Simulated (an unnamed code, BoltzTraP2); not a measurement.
**GePbSe2 (invented, alpha-NaFeO2 type): band edges, effective masses and transport**

How do electrons and holes move in GePbSe2 (invented, alpha-NaFeO2 type)? Find the band edges, their curvature and the transport coefficients against doping.

Main program and level: unnamed code; DFT PBE, scalar-relativistic, plane waves, PAW.

## 1. The structure

It takes space group R-3m (No. 166, trigonal). The conventional cell has a = 4.158 Å, b = 4.158 Å, c = 20.369 Å, α = 90.00°, β = 90.00°, γ = 120.00°. Nearest to Ge lie 6 Se at 2.94 Å. Nearest to Pb lie 6 Se at 2.94 Å. Se has 3 Ge at 2.94 Å and 3 Pb at 2.94 Å nearest. Farther neighbours and most contacts between anions are not listed.

## 2. A first look on a coarse mesh

A cheap first run: it tells metal from semiconductor and sets the mesh and the occupations of what follows.

Contents of input.yaml:

```yaml
crystal:
  lattice:
    - [2.078894, 1.20025, 6.789639]
    - [-2.078894, 1.20025, 6.789639]
    - [0.0, -2.4005, 6.789639]
  atoms:
    - { symbol: Ge, position: [1.0, 0.0, 0.0] }
    - { symbol: Pb, position: [0.5, 0.5, 0.5] }
    - { symbol: Se, position: [0.25, 0.25, 0.25] }
    - { symbol: Se, position: [0.75, 0.75, 0.75] }
kpoints:
  mp_grid: { grid: [6, 6, 6] }
hamiltonian:
  xc: pbe
scf:
  occupations: { method: gaussian, width: 0.1 }
output:
  forces: true
  stress: true
  eigenvalues: true
```

On the command line:

```
dft run input.yaml --threads 2 --pin off --max-ram 5120MiB --backend cpu --events-out ev --progress --plain --runs-dir out
```

Numbers of over 12 decimals in the logs are rounded to 6 here.

Output:

```text
basis.fft_grid_basis auto: the FFT boxes are laid along the combinations [[1, 0, -1], [0, 1, -1], [0, 0, 1]] of the cell's own vectors, 4.158, 4.158 and 7.201 Å long. The dense box has 30×30×50 points. Along the cell's own vectors, as sized, it would have 50×50×50, 2.78 times as many. Of the 12 symmetry operations that the crystal satisfies within crystal.symmetry.tolerance (time reversal apart; of a slab, those that [...]
Engine: dft, x86_64-unknown-linux-gnu
Pseudopotentials: kind: paw
Pseudopotential: Ge, paw, valence charge 14, recommended cutoff 420 eV (normal), Ge.paw
Pseudopotential: Pb, paw, valence charge 14, recommended cutoff 420 eV (normal), Pb.paw
Pseudopotential: Se, paw, valence charge 16, recommended cutoff 420 eV (normal), Se.paw
Functional definition: PBE
  parameter kappa = 0.804
  parameter beta = 0.066725
  exchange = pbe_x(kappa = kappa, mu = beta*pi^2/3)
  correlation = pbe_c(beta = beta)
Crystal: 4 atoms, lattice volume = 101.649 Å³
Basis set: ecut = 420 eV, 1943 PW (Γ), FFT grids on a1−a3, a2−a3, a3, exchange–correlation on 60×60×100 points (8 copies of the dense FFT grid, shifted against one another)
Bands: 36, of which v1, the nominal top of the filled ones, is band 30 counted from 1 (29 counted from 0)
Symmetry: 12 space group operations
Space group: R-3m (ITA 166), of the structure as read, at distance tolerance 4.7e-5 Å
k-points: 32 of 216
Non-local potential: Ge, projectors of the file, l = 0: 2, l = 1: 2, l = 2: 3, l = 3: 1
Non-local potential: Pb, projectors of the file, l = 0: 2, l = 1: 2, l = 2: 2, l = 3: 2
Non-local potential: Se, projectors of the file, l = 0: 2, l = 1: 2, l = 2: 3, l = 3: 1
PAW form: soft (Blöchl's): semilocal exchange-correlation on the pseudo side does not see the compensation charge
PAW one-centre angular grid: Ge, 590 points (default); XC on 64 Gauss nodes
PAW one-centre angular grid: Pb, 590 points (default); XC on 64 Gauss nodes
PAW one-centre angular grid: Se, 590 points (default); XC on 64 Gauss nodes
Initial density: superposition of atomic densities (neutral atoms: chi_scale 0, normalization atom), corrected by the library's trained network
Initial wavefunctions: pseudopotential atomic-orbital guess
Functional: x = pbe(κ = 0.804, μ = 0.219515), c = pbe(β = 0.066725)
SCF iter   1: F=—  HF=-27140.792735 eV  |F-HF|=—  |Δ(HF+E_count)|=         —  Δρ=1.26e-3  dr2=3.78e-3  ethr=1.77e-3  ⟨swp⟩=6.8  Hψ=4521  notcnv=0
preconditioner: auto → Kerker (q_TF=auto, 2.499 Å⁻¹)  [metal: Δε(μ)=0.057 eV  Ē_g=12.704 eV  σ=0.100 eV  W_gap=0.32  n_scr=28 (ndim 8)  ℏωp=20.2 eV  f_vac=0.015  D(μ)=0.38/eV (n_scr^D=0)]
SCF iter   2: F=—  HF=-27140.790184 eV  |F-HF|=—  |Δ(HF+E_count)|=   2.55e-3  Δρ=7.04e-4  dr2=1.52e-3  ethr=6.29e-6  ⟨swp⟩=2.0  Hψ=2161  notcnv=0
SCF iter   3: F=—  HF=-27140.790051 eV  |F-HF|=—  |Δ(HF+E_count)|=   1.33e-4  Δρ=3.06e-4  dr2=4.04e-4  ethr=2.54e-6  ⟨swp⟩=3.0  Hψ=2070  notcnv=0
SCF iter   4: F=—  HF=-27140.789985 eV  |F-HF|=—  |Δ(HF+E_count)|=   6.59e-5  Δρ=1.54e-4  dr2=5.74e-5  ethr=6.74e-7  ⟨swp⟩=2.0  Hψ=1310  notcnv=0
SCF iter   5: F=—  HF=-27140.789983 eV  |F-HF|=—  |Δ(HF+E_count)|=   2.54e-6  Δρ=4.97e-5  dr2=9.59e-6  ethr=9.57e-8  ⟨swp⟩=2.0  Hψ=1361  notcnv=0
SCF iter   6: F=—  HF=-27140.789983 eV  |F-HF|=—  |Δ(HF+E_count)|=   6.59e-7  Δρ=3.07e-5  dr2=1.30e-6  ethr=1.60e-8  ⟨swp⟩=2.0  Hψ=1331  notcnv=0
SCF iter   7: F=—  HF=-27140.789984 eV  |F-HF|=—  |Δ(HF+E_count)|=   4.01e-7  Δρ=1.16e-5  dr2=1.94e-7  ethr=2.17e-9  ⟨swp⟩=2.0  Hψ=1746  notcnv=0
SCF iter   8: F=-27140.789984 eV  HF=-27140.789984 eV  |F-HF|=1.73e-8  |Δ(HF+E_count)|=   6.25e-8  Δρ=4.79e-6  dr2=3.62e-8  ethr=1.67e-10  ⟨swp⟩=8.1  Hψ=5014  notcnv=0
SCF 1 converged in 8 iterations: F = -27140.789984 eV  dr2 = 3.62e-8
  greatest PAW one-centre occupation: 1.000 electrons in one spin orbital (limit 2), on the Se atom at site 3 (counted from 0), in its partial waves of l = 2
SCF converged after 8 iterations
Free energy (F): -27140.789984 eV
Harris-Foulkes:  -27140.789984 eV  (|F-HF|=1.73e-8)
Internal energy: -27140.788060 eV  (E = F + TS)
E sigma→0 (E₀):  -27140.789022 eV
Entropy (-TS):   -0.001923 eV (-0.481 meV/atom)
Fermi energy:    9.411941 eV
--- Per-component energies (eV) ---
  E_band       = -931.586661
  E_kinetic    = 634.229932
  E_local      = -8112.452027  (includes V_loc(G=0)·N_el)
  E_nonlocal   = -428.724466
  E_hartree    = 3782.163943
  E_xc         = -505.324276
  E_vxc        = -393.722329  (∫ρ·V_xc dr)
  E_paw        = -16240.080460  (= ΣΔE_a)
  E_vpaw       = -195.247644  (= ΣTr[D̂ρ^β])
  E_aug_tail   = -0.000886  (compensation charges beyond the density's cutoff)
  E_ewald      = -6270.599820
  E_smearing   = -0.001923  (= −TS)
  E_closure    = 0.000000  (closes the sum)
  Σ components = -27140.789984   (vs F -27140.789984, Δ=0.00e0)
--- Forces (eV/Å), atoms counted from 1 ---
  atom   1  Ge     0.00000000     0.00000000     0.00000000
  atom   2  Pb     0.00000000     0.00000000    -0.00000000
  atom   3  Se    -0.00000000    -0.00000000     1.18471823
  atom   4  Se    -0.00000000     0.00000000    -1.18471823
  max |Σ_I F_I| component: 2.22e-16 eV/Å
--- Stress (GPa, compression-positive) ---
        2.877661       0.000000      -0.000000
        0.000000       2.877661       0.000000
       -0.000000       0.000000       2.609354
  P = ⅓ Tr σ = 2.7882 GPa (27.882 kbar)
--- Band table (eV; the first three rows and the last of 32) ---
  k-point 0: bands = [... 26 lower, 7.2057, 7.5822, 7.5822, 9.3813, 9.4549, 10.4231, 10.4231, 13.6050, ... 2 higher]
  k-point 1: bands = [... 26 lower, 7.0357, 7.1384, 7.9909, 8.1766, 10.7177, 11.0878, 11.4688, 12.9923, ... 2 higher]
  k-point 2: bands = [... 26 lower, 6.6125, 6.6198, 7.1502, 7.7350, 11.1350, 11.9704, 11.9793, 12.8478, ... 2 higher]
  k-point 31: bands = [... 26 lower, 7.4028, 7.4028, 8.1259, 8.2546, 11.2737, 11.3110, 11.3110, 11.4911, ... 2 higher]
```

Run time: 2.2 s. Hardware: 2 threads of Intel Xeon Platinum 8488C (Sapphire Rapids), shared host; peak memory 0.5 GiB.

Reading the cycles: dr2 is the Hartree energy of the density residual (eV), the measure of convergence; HF is the Harris–Foulkes estimate of the energy, which meets the free energy F at convergence.

This step gave:

- free energy: -27140.7900 eV
- energy at zero smearing: -27140.7890 eV
- smearing term TS: 0.001923 eV
- pressure: 2.788 GPa
- energy per atom: -6785.1973 eV
- volume per atom: 25.41 Å³
- VBM k: 0, -0.5, -0.5
- CBM k: 0, -0.5, -0.5
- gap on the ground-state mesh: 0.05093 eV
- direct gap on the ground-state mesh: 0.05093 eV

Force by atom:

| atom | x (eV/Å) | y (eV/Å) | z (eV/Å) | size |
| --- | --- | --- | --- | --- |
| Ge1 | 0.00 | 0.00 | 0.00 | 0.00 |
| Pb2 | 0.00 | 0.00 | 0.00 | 0.00 |
| Se3 | 0.00 | 0.00 | 1.18 | 1.18 |
| Se4 | 0.00 | 0.00 | -1.18 | 1.18 |

The cell starts compressed (2.8 GPa), and the mesh shows a gap of 0.05 eV.

## 3. Rough relaxation

The start is far from rest, so a rough relaxation on the coarse mesh comes first.

input.yaml, as its differences from that of step 2:

```diff
@@ -20 +20,6 @@
   eigenvalues: true
+relax:
+  adjacent_minimum: "off"
+  f_tol: 0.05
+  max_steps: 80
+  cell: { stress_tol: 0.5 }
```

Output:

```text
[...]
Crystal: 4 atoms, lattice volume = 101.649 Å³
Basis set: ecut = 420 eV, 1943 PW (Γ), FFT grids on a1−a3, a2−a3, a3, exchange–correlation on 60×60×100 points (8 copies of the dense FFT grid, shifted against one another)
Bands: 36, of which v1, the nominal top of the filled ones, is band 30 counted from 1 (29 counted from 0)
Symmetry: 12 space group operations
[...]
k-points: 32 of 216
[...]
SCF iter   1: F=—  HF=-27140.792735 eV  |F-HF|=—  |Δ(HF+E_count)|=         —  Δρ=1.26e-3  dr2=3.78e-3  ethr=1.77e-3  ⟨swp⟩=6.8  Hψ=4521  notcnv=0
[...]
SCF iter   8: F=-27140.789984 eV  HF=-27140.789984 eV  |F-HF|=1.73e-8  |Δ(HF+E_count)|=   6.24e-8  Δρ=4.79e-6  dr2=3.62e-8  ethr=1.67e-10  ⟨swp⟩=8.1  Hψ=5014  notcnv=0
SCF 1 converged in 8 iterations: F = -27140.789984 eV  dr2 = 3.62e-8
[...]
relax step   1: F+E_penalty+E_count = -27140.78998352 eV  Δ(F+E_penalty+E_count) = +0.000e0 eV  max|allowed force component| = 1.185e0 eV/Å  Δτ_max = 0.0000 Å  P = +2.788 GPa  Ω = 101.649 Å³  (8 SCF iters, dr2 threshold 1.00e-7 eV, accepted)
Crystal: 4 atoms, lattice volume = 105.846 Å³
Basis set: ecut = 420 eV, 2087 PW (Γ), FFT grids on a1−a3, a2−a3, a3, exchange–correlation on 60×60×100 points (8 copies of the dense FFT grid, shifted against one another)
[...]
iter 1 solved again at ethr=7.14e-5 eV; its pass at ethr=3.10e-3 eV (dr2=4.29e-2 eV) is discarded
[...]
SCF iter   7: F=-27141.018807 eV  HF=-27141.018807 eV  |F-HF|=3.15e-8  |Δ(HF+E_count)|=   8.11e-7  Δρ=5.36e-6  dr2=5.76e-8  ethr=6.67e-10  ⟨swp⟩=5.0  Hψ=4894  notcnv=0
SCF 2 converged in 7 iterations: F = -27141.018807 eV  dr2 = 5.76e-8
relax step   2: F+E_penalty+E_count = -27141.01880655 eV  Δ(F+E_penalty+E_count) = -2.288e-1 eV  max|allowed force component| = 1.059e-1 eV/Å  Δτ_max = 0.1950 Å  P = -0.442 GPa  Ω = 105.846 Å³  energy of the carried Pulay correction = -4.409e-4 eV  (7 SCF iters, dr2 threshold 4.00e-7 eV, accepted)
Crystal: 4 atoms, lattice volume = 105.202 Å³
Basis set: ecut = 420 eV, 2021 PW (Γ), FFT grids on a1−a3, a2−a3, a3, exchange–correlation on 60×60×100 points (8 copies of the dense FFT grid, shifted against one another)
[...]
SCF iter   5: F=-27141.023111 eV  HF=-27141.023111 eV  |F-HF|=3.76e-8  |Δ(HF+E_count)|=   7.72e-8  Δρ=6.19e-6  dr2=4.27e-8  ethr=6.67e-10  ⟨swp⟩=5.2  Hψ=4991  notcnv=0
SCF 3 converged in 5 iterations: F = -27141.023111 eV  dr2 = 4.27e-8
relax step   3: F+E_penalty+E_count = -27141.02311130 eV  Δ(F+E_penalty+E_count) = -4.305e-3 eV  max|allowed force component| = 1.318e-2 eV/Å  Δτ_max = 0.0148 Å  P = -0.123 GPa  Ω = 105.202 Å³  energy of the carried Pulay correction = -3.744e-4 eV  (5 SCF iters, dr2 threshold 4.00e-7 eV, accepted)
[...]
SCF iter   6: F=-27141.023464 eV  HF=-27141.023464 eV  |F-HF|=4.91e-10  |Δ(HF+E_count)|=   3.41e-8  Δρ=9.63e-7  dr2=1.72e-9  ethr=6.67e-12  ⟨swp⟩=4.1  Hψ=3514  notcnv=0
SCF 4 converged in 6 iterations: F = -27141.023464 eV  dr2 = 1.72e-9
relax step   4: F+E_penalty+E_count = -27141.02346362 eV  Δ(F+E_penalty+E_count) = -3.523e-4 eV  max|allowed force component| = 1.319e-2 eV/Å  Δτ_max = 0.0000 Å  P = -0.124 GPa  Ω = 105.202 Å³  stress off target by 1.65e-1 GPa  SCF on the basis re-selected at this cell (its energy is not comparable with the rows above)  (6 SCF iters)
basis re-selected at this cell: Δ(F+E_penalty+E_count) = -3.523e-4 eV, ΔP = -0.001 GPa vs the last step (what re-selecting the basis moved, of the pressure what is left beyond the Pulay correction that the steps carried, after the strain that the cell walked since its last selection, with what the two solves' SCF thresholds leave and, on support functions, any second-order correction that the steps lacked; it is no m [...]
SCF converged after 6 iterations
Free energy (F): -27141.023464 eV
[...]
Internal energy: -27141.022771 eV  (E = F + TS)
E sigma→0 (E₀):  -27141.023117 eV
Entropy (-TS):   -0.000692 eV (-0.173 meV/atom)
Fermi energy:    8.820250 eV
[...]
--- Forces (eV/Å), atoms counted from 1 ---
  atom   1  Ge     0.00000000     0.00000000    -0.00000000
  atom   2  Pb    -0.00000000     0.00000000    -0.00000000
  atom   3  Se    -0.00000000    -0.00000000    -0.01319498
  atom   4  Se     0.00000000     0.00000000     0.01319498
  max |Σ_I F_I| component: 3.94e-30 eV/Å
--- Stress (GPa, compression-positive) ---
       -0.165402       0.000000       0.000000
        0.000000      -0.165402      -0.000000
        0.000000      -0.000000      -0.040834
  P = ⅓ Tr σ = -0.1239 GPa (-1.239 kbar)
--- Band table (eV; the first three rows and the last of 32) ---
  k-point 0: bands = [... 26 lower, 6.8176, 7.1232, 7.1232, 8.6904, 8.9853, 10.0858, 10.0858, 13.1143, ... 2 higher]
  k-point 1: bands = [... 26 lower, 6.7307, 6.8944, 7.3884, 7.8226, 10.1682, 10.7169, 11.0438, 12.2343, ... 2 higher]
  k-point 2: bands = [... 26 lower, 6.2414, 6.4874, 6.7124, 7.3430, 10.5614, 11.3603, 11.7091, 12.3523, ... 2 higher]
  k-point 31: bands = [... 26 lower, 6.9336, 6.9336, 7.2885, 8.1190, 10.3640, 10.9588, 10.9588, 11.2881, ... 2 higher]
--- Relaxed structure (3 steps of the walk, 3 accepted, 1 SCFs on fresh bases) ---
  F+E_penalty+E_count = -27141.02346362 eV   max|allowed force component| = 1.319e-2 eV/Å   (the final SCF, on the basis selected at the relaxed cell)
  cell:  # Å, volume = 105.2024 Å³
    - [2.097658, 1.211083, 6.901853]
    - [-2.097658, 1.211083, 6.901853]
    - [0, -2.422167, 6.901853]
  atoms:
    - { symbol: Ge, position: [1.0, 0.0, 0.0] }
    - { symbol: Pb, position: [0.500000, 0.500000, 0.500000] }
    - { symbol: Se, position: [0.258849, 0.258849, 0.258849] }
    - { symbol: Se, position: [0.741151, 0.741151, 0.741151] }
```

Elapsed: 9.6 s, on 2 threads; peak memory 0.53 GiB; 18 s of CPU time.

Step by step:

| step | energy less that of the first step (eV) | largest force component (eV/Å) | pressure (GPa) | volume (Å³) |
| --- | --- | --- | --- | --- |
| 1 | 0.0000 | 1.1847 | 2.79 | 101.65 |
| 2 | -0.2288 | 0.1059 | -0.44 | 105.85 |
| 3 | -0.2331 | 0.0132 | -0.12 | 105.20 |
| 4* | -0.2335 | 0.0132 | -0.12 | 105.20 |

Relaxation steps marked * repeat the geometry before them on a plane-wave basis chosen anew for their cell, so energy and pressure can jump there.

The run keeps the 12 symmetry operations that it works with, so distortions that break them were not tested.

| conventional cell, symmetrised | before | after | change |
| --- | --- | --- | --- |
| a (Å) | 4.158 | 4.195 | +0.9 % |
| b (Å) | 4.158 | 4.195 | +0.9 % |
| c (Å) | 20.369 | 20.706 | +1.7 % |
| volume (Å³/atom) | 25.41 | 26.30 | +3.5 % |

The atoms that moved most (Å, as changes of fractional coordinates times the final cell):

| atom | dx | dy | dz | length |
| --- | --- | --- | --- | --- |
| Se4 | 0.000 | 0.000 | -0.183 | 0.183 |
| Se3 | 0.000 | 0.000 | 0.183 | 0.183 |

The relaxed structure:

```xyz
4
Lattice="2.0977 1.2111 6.9019 -2.0977 1.2111 6.9019 0.0000 -2.4222 6.9019" Properties=species:S:1:pos:R:3 pbc="T T T"
Ge    2.0977    1.2111    6.9019
Pb    0.0000    0.0000   10.3528
Se    0.0000    0.0000    5.3596
Se    0.0000    0.0000   15.3459
```

Numbers from this step:

* free energy: -27141.0235 eV
* energy at zero smearing: -27141.0231 eV
* smearing term TS: 6.92e-4 eV
* pressure: -0.1239 GPa
* energy per atom: -6785.2558 eV
* volume per atom: 26.30 Å³
* gap on the ground-state mesh: 0.1915 eV
* direct gap on the ground-state mesh: 0.1915 eV

The relaxation ends with a largest force component of 0.013 eV/Å and a pressure of -0.12 GPa.

## 4. Relaxing the structure

Gaps and masses hang on the geometry, which is therefore relaxed at this level first.

Contents of input.yaml:

```yaml
crystal:
  lattice:
    - [2.0976579145, 1.2110833616, 6.9018531306]
    - [-2.0976579145, 1.2110833616, 6.9018531306]
    - [0.0, -2.4221667232, 6.9018531306]
  atoms:
    - { symbol: Ge, position: [1.0, 0.0, 0.0] }
    - { symbol: Pb, position: [0.5, 0.5, 0.5] }
    - { symbol: Se, position: [0.2588491898, 0.2588491898, 0.2588491898] }
    - { symbol: Se, position: [0.7411508102, 0.7411508102, 0.7411508102] }
kpoints:
  mp_grid: { grid: [12, 12, 12] }
hamiltonian:
  xc: pbe
scf:
  occupations: { method: gaussian, width: 0.01 }
output:
  forces: true
  stress: true
  eigenvalues: true
relax:
  adjacent_minimum: "off"
  f_tol: 0.005
  max_steps: 80
  cell: { stress_tol: 0.05 }
```

Output:

```text
[...]
Crystal: 4 atoms, lattice volume = 105.202 Å³
Basis set: ecut = 420 eV, 2021 PW (Γ), FFT grids on a1−a3, a2−a3, a3, exchange–correlation on 60×60×100 points (8 copies of the dense FFT grid, shifted against one another)
Bands: 36, of which v1, the nominal top of the filled ones, is band 30 counted from 1 (29 counted from 0)
Symmetry: 12 space group operations
[...]
--- Relaxed structure (3 steps of the walk, 3 accepted, 1 SCFs on fresh bases) ---
[...]
cell:  # Å, volume = 105.0100 Å³
    - [2.094382, 1.209192, 6.910799]
    - [-2.094382, 1.209192, 6.910799]
    - [0, -2.418384, 6.910799]
  atoms:
    - { symbol: Ge, position: [1.0, 0.0, 5.551115123125783e-17] }
    - { symbol: Pb, position: [0.5, 0.5, 0.5] }
    - { symbol: Se, position: [0.258778, 0.258778, 0.258778] }
    - { symbol: Se, position: [0.741222, 0.741222, 0.741222] }
[key lines of the parts left out:]
SCF converged after 4 iterations
Free energy (F): -27141.018850 eV
Fermi energy:    8.842679 eV
P = ⅓ Tr σ = 0.0079 GPa (0.079 kbar)
```

The job ended after 43 s (2 threads; peak memory 0.85 GiB; 85 s of CPU time).

Step by step:

| step | energy less that of the first step (eV) | largest force component (eV/Å) | pressure (GPa) | volume (Å³) |
| --- | --- | --- | --- | --- |
| 1 | 0.0000 | 0.0112 | -0.08 | 105.20 |
| 2 | -0.0001 | 0.0141 | 0.04 | 104.95 |
| 3 | -0.0002 | 0.0007 | 0.01 | 105.01 |
| 4* | -0.0001 | 0.0007 | 0.01 | 105.01 |

Relaxation steps marked * repeat the geometry before them on a plane-wave basis chosen anew for their cell, so energy and pressure can jump there.

Forces are held to the 12 operations that the run works with; a distortion that breaks them can't arise in this run.

| conventional cell, symmetrised | before | after | change |
| --- | --- | --- | --- |
| a (Å) | 4.195 | 4.189 | -0.2 % |
| b (Å) | 4.195 | 4.189 | -0.2 % |
| c (Å) | 20.706 | 20.732 | +0.1 % |
| volume (Å³/atom) | 26.30 | 26.25 | -0.2 % |

Final coordinates:

```cif
data_structure
_symmetry_space_group_name_H-M 'P 1'
_symmetry_Int_Tables_number 1
_cell_length_a 7.3217
_cell_length_b 7.3217
_cell_length_c 7.3217
_cell_angle_alpha 33.243
_cell_angle_beta 33.243
_cell_angle_gamma 33.243
_cell_volume 105.01
loop_
_atom_site_label
_atom_site_type_symbol
_atom_site_fract_x
_atom_site_fract_y
_atom_site_fract_z
_atom_site_occupancy
Ge1 Ge 0.00000 0.00000 0.00000 1
Pb2 Pb 0.50000 0.50000 0.50000 1
Se3 Se 0.25878 0.25878 0.25878 1
Se4 Se 0.74122 0.74122 0.74122 1
```

Numbers from this step:

- free energy: -27141.0189 eV
- pressure: 0.007935 GPa
- energy per atom: -6785.2547 eV
- volume per atom: 26.25 Å³
- gap on the ground-state mesh: 0.1841 eV
- direct gap on the ground-state mesh: 0.1841 eV

(Part 1 of 3 ends here.)

[Launcher and loader lines and one remark on files are left out of these logs.]

[Logs are printed without paths, hosts, clocks, repeated set-up lines and the standing remarks that a program may print on its own settings, such as how far it seeks lower states.]

[Hosts, paths, dates, database ids (printed as entryN), source tags and the programs' standing remarks are cut or masked in the printed files.]
